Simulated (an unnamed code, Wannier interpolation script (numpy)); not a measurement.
# Spin Hall response of 1T MoCl2 monolayer

Aim: the intrinsic spin Hall conductivity of 1T MoCl2 monolayer and its change with filling.

Main program and level: unnamed code; PBE, plane waves, spinors with spin–orbit coupling; Wannier interpolation.

Report form: the programs' logs are mostly left out.

### 1. Starting point

The cell holds 3 atoms: 1 Mo and 2 Cl. Cell: a = 3.512 Å, b = 3.512 Å, c = 15.950 Å, α = 90.0°, β = 90.0°, γ = 120.0°. own sheet built from covalent radii, 13 A of vacuum; start for a relaxation. Vacuum lies along c.

 

### 2. Coarse relaxation

The built sheet is only a guess, so atoms and in-plane cell are relaxed first, cheaply: no spin–orbit coupling and a coarse mesh. The height of the cell is held.

input.yaml

```yaml
crystal:
  lattice:
    - [3.51232, 0.0, 0.0]
    - [-1.75616, 3.041758, 0.0]
    - [0.0, 0.0, 15.95]
  atoms:
    - { symbol: Mo, position: [0.0, 0.0, 0.5], spin: 2.0 }
    - { symbol: Cl, position: [0.33333333, 0.66666667, 0.59261075] }
    - { symbol: Cl, position: [0.66666667, 0.33333333, 0.40738925] }
magnetization:
  spin_polarized: true
kpoints:
  mp_grid: { grid: [6, 6, 1] }
scf:
  occupations: { method: fermi_dirac, width: 0.05 }
  max_iter: 100
  lower_state_search: "off"
hamiltonian:
  xc: pbe
  pseudopotentials: { kind: paw, paw: { folder: soft_1 } }
relax:
  adjacent_minimum: "off"
  f_tol: 0.05
  max_steps: 40
  cell: { fix: [c, alpha, beta] }
```

Launch:

```sh
dft run input.yaml --threads 4 --pin off --max-ram 10240MiB --backend cpu --events-out ev --progress --plain --runs-dir out
```

The job ended after 6.1 s (4 threads of Intel Xeon Platinum 8559C (Emerald Rapids), shared host; peak memory 0.47 GiB; 21 s of CPU time).

Relaxation path:

```
step  energy less that of the first step (eV)  largest force component (eV/Å)  pressure (GPa)  volume (Å³)
   1                                   0.0000                          0.1679           -1.14       170.40
   2                                  -0.2529                          0.0167           -1.44       154.19
   3                                  -0.3777                          0.0747           -0.09       138.72
   4                                  -0.3784                          0.0182           -0.01       139.61
   5                                  -0.3785                          0.0011            0.00       139.25
  6*                                  -0.3778                          0.0014            0.00       139.25
```

Relaxation steps marked * repeat the geometry before them on a plane-wave basis chosen anew for their cell, so energy and pressure can jump there.

The run keeps the 12 symmetry operations that it works with, so distortions that break them were not tested.

| cell as run | before | after | change |
| --- | --- | --- | --- |
| a (Å) | 3.512 | 3.175 | -9.6 % |
| b (Å) | 3.512 | 3.175 | -9.6 % |

The atoms that moved most (Å, along periodic axes as changes of fractional coordinates times the final cell, across vacuum about the mean position):

```
atom     dx     dy      dz  length
 Cl2  0.000  0.000   0.212   0.212
 Cl3  0.000  0.000  -0.212   0.212
```

Final coordinates:

```xyz
3
Lattice="3.1751 0.0000 0.0000 -1.5875 2.7497 0.0000 0.0000 0.0000 15.9500" Properties=species:S:1:pos:R:3
Mo    0.0000    0.0000    7.9750
Cl    0.0000    1.8331    9.6644
Cl    1.5875    0.9166    6.2856
```

### 3. Relaxation

A finer mesh and a tighter force limit carry the relaxation on; a new start also renews the basis for the changed cell.

input.yaml, the sections that differ from step 2:

```yaml
crystal:
  lattice:
    - [3.1750980678, 0.0, 0.0]
    - [-1.5875490339, 2.7497155862, 0.0]
    - [0.0, 0.0, 15.95]
  atoms:
    - { symbol: Mo, position: [0.0, 0.0, 0.5], spin: 2.0 }
    - { symbol: Cl, position: [0.3333333333, 0.6666666667, 0.6059212245] }
    - { symbol: Cl, position: [0.6666666667, 0.3333333333, 0.3940787755] }
kpoints:
  mp_grid: { grid: [9, 9, 1] }
relax:
  adjacent_minimum: "off"
  f_tol: 0.01
  max_steps: 60
  cell: { fix: [c, alpha, beta] }
# magnetization, scf, hamiltonian: as in step 2
```

Elapsed: 2.5 s, on 4 threads; peak memory 0.46 GiB.

Little changed from the start: no atom moved by 0.005 Å and no cell edge by 0.1 %.

The relaxations use PAW potentials, the runs below norm-conserving ones.

### 4. The state with spin–orbit coupling

Anomalous and spin Hall currents need spin–orbit coupling here, so the states are spinors from the start. The run fixes the density and the energy scale for the windows of the Wannier step. With the coupling on, the direction of the moments lowers the symmetry and decides which components may be finite. A path through the zone is solved too, as a test for the model.

Starting order: parallel moments, majority spin along (0.00, 0.00, 1.00).

input.yaml

```yaml
crystal:
  lattice:
    - [3.1751998955, 0.0, 0.0]
    - [-1.5875999478, 2.7498037716, 0.0]
    - [0.0, 0.0, 15.95]
  atoms:
    - { symbol: Mo, position: [0.0, 0.0, 0.5], spin: 2.0, spin_axis: [0.0, 0.0, 1.0] }
    - { symbol: Cl, position: [0.3333333333, 0.6666666667, 0.605676973] }
    - { symbol: Cl, position: [0.6666666667, 0.3333333333, 0.394323027] }
kpoints:
  mp_grid: { grid: [8, 8, 1] }
  band_path:
    path:
      - [0.0, 0.0, 0.0]
      - [0.5, 0.0, 0.0]
      - [0.3333333333, 0.3333333333, 0.0]
      - [0.0, 0.0, 0.0]
    npoints: 15
scf:
  occupations: { method: fermi_dirac, width: 0.05 }
  n_extra_bands: 10
  max_iter: 120
  lower_state_search: "off"
hamiltonian:
  xc: pbe
  pseudopotentials: { kind: nc_fr }
magnetization:
  noncollinear: true
  spin_orbit: true
basis:
  ecutwfc: 870.0
output:
  write_bands: true
  eigenvalues: true
checkpoint:
  write: ck
```

Elapsed: 26 s, on 4 threads; peak memory 1.4 GiB.

This step gave:

| Item | Value |
| --- | --- |
| Fermi energy | 2.429 eV |
| magnetization | 0 μB |

The spin moment about the atom, smooth weight 0.5 Å wide vanishes on all atoms.

The moments are lost.

The cutoff lies under the one recommended for these potentials, to save time; total energies need not be converged at it.

### 5. Topological invariants

The run restarts from the converged density, follows the filled states over planes of the zone, and reads parities where the symmetry of the state allows it.

input.yaml, the sections that differ from step 4:

```yaml
kpoints:
  mp_grid: { grid: [8, 8, 1] }
checkpoint:
  read: ck
output:
  topological_invariants: true
# crystal, scf, hamiltonian, magnetization, basis: as in step 4
```

It took 21 s on 4 threads; peak memory 1.8 GiB; 76 s of CPU time.

Planes of the zone:

```
normal   place          result
    b3  centre  Chern number 0
```

All planes carry Chern number 0, so the filled bands give no quantised Hall current. But these bands overlap the next ones in energy by 1.97 eV, so the system conducts: the index belongs to the lowest 28 bands, and no quantised response follows.

### 6. The Wannier set

The dense sums are done on a tight-binding model made from this coarse mesh. The frozen window covers the Fermi energy, where the model has to be best; the outer window reaches high to give the trial orbitals states to project on.

Trial orbitals: Mo 5s, Mo 4d, Cl 3s and Cl 3p (28 spinor functions). The windows are counted from the Fermi energy of the run before: outer to 10.4 eV above it, frozen to 2.3 eV.

Changes to input.yaml since step 5:

```diff
@@ -26,3 +26,12 @@
   read: ck
+  post_process_only: true
 output:
-  topological_invariants: true
+  wannier:
+    kmesh: [5, 5, 1]
+    projections:
+      - { species: Mo, l: s, shell: 5 }
+      - { species: Mo, l: d, shell: 4 }
+      - { species: Cl, l: s, shell: 3 }
+      - { species: Cl, l: p, shell: 3 }
+    seedname: w
+    disentanglement: { window: [-16.35, 12.88], frozen_window: [-16.35, 4.71] }
```

Run time: 18 s. Hardware: 4 threads; peak memory 1.2 GiB; 66 s of CPU time.

The run warns that some states missed the solver's threshold; the test on the path below shows whether that reached the model.

The run wrote the overlaps, projections and energies for the next step.

### 7. Interpolation on dense meshes

The spin Berry curvature peaks sharply where spin–orbit coupling splits states near the Fermi energy, so the sum is repeated on finer meshes, and a temperature smooths the occupation step.

A script picks the subspace from the projections, lowers the spread by a short descent, and takes spin and orbital operators from the orthonormalised projections. Pairs of states closer than 0.02 eV are damped in the spin and orbital sums (the key broadening serves the optics alone). Meshes are rounded to multiples of the Wannier mesh, and the results are averaged over the point group, which imposes its zeros and equalities. The tops of the windows are set anew from the energies on the Wannier mesh. The cell holds 15.9 Å along the normal, vacuum included. Logs give S/cm of that cell; tables and results give the sheet's conductance, and components with a current or field along the normal have no meaning. The axis is that of the majority spin, which the programs print as a positive magnetization.

berry.in

```
seed = w
model = projections
fermi_energy = 2.42948
temperature = 300
threads = 4
electrons = 20
meshes = 60 60 1  125 125 1  190 190 1
reduce_mesh = true
outer_window = -16.35 12.66
frozen_window = -16.35 4.96
subspace_iterations = 15
spread_steps = 150
start = atomic
broadening = 0.2
bands_file = bands.tsv
path = 0 0 0  0.5 -0 0  0.33333333 0.33333333 0  0 0 0
check_window = 1.5
```

Launch:

```sh
python berry.py berry.in
```

Elapsed: 5.6 s, on 4 threads; peak memory 0.12 GiB.

The model misses the run's bands near the Fermi energy by more than 50 meV r.m.s. or 400 meV, so its sums are not taken as properties.

This step gave:

| Quantity | Value |
| --- | --- |
| least singular value of the projections | 0.2593 |
| miss along the path near the Fermi energy, r.m.s. | 0.07373 eV |
| miss along the path near the Fermi energy, largest | 0.3477 eV |

### 8. Results

| Quantity | Value |
| --- | --- |
| Hall conductivities | none obtained |

**Reading.** No Hall value is taken from this chain: the model missed its limits, as told above.

[Logs and program files are shortened in this print: banners, set-up blocks, solver, clock and traceback lines can be left out without a mark of their own.]

[Logs are printed without paths, hosts, clocks, repeated set-up lines and the standing remarks that a program may print on its own settings, such as how far it seeks lower states.]

[Hosts, paths, dates, database ids (printed as entryN), source tags and the programs' standing remarks are cut or masked in the printed files.]

[Where a cell is said to come from a database of computed structures, the database is the Materials Project.]

[Lattice constants of own cells that a recipe calls measured were typed without a cited source.]
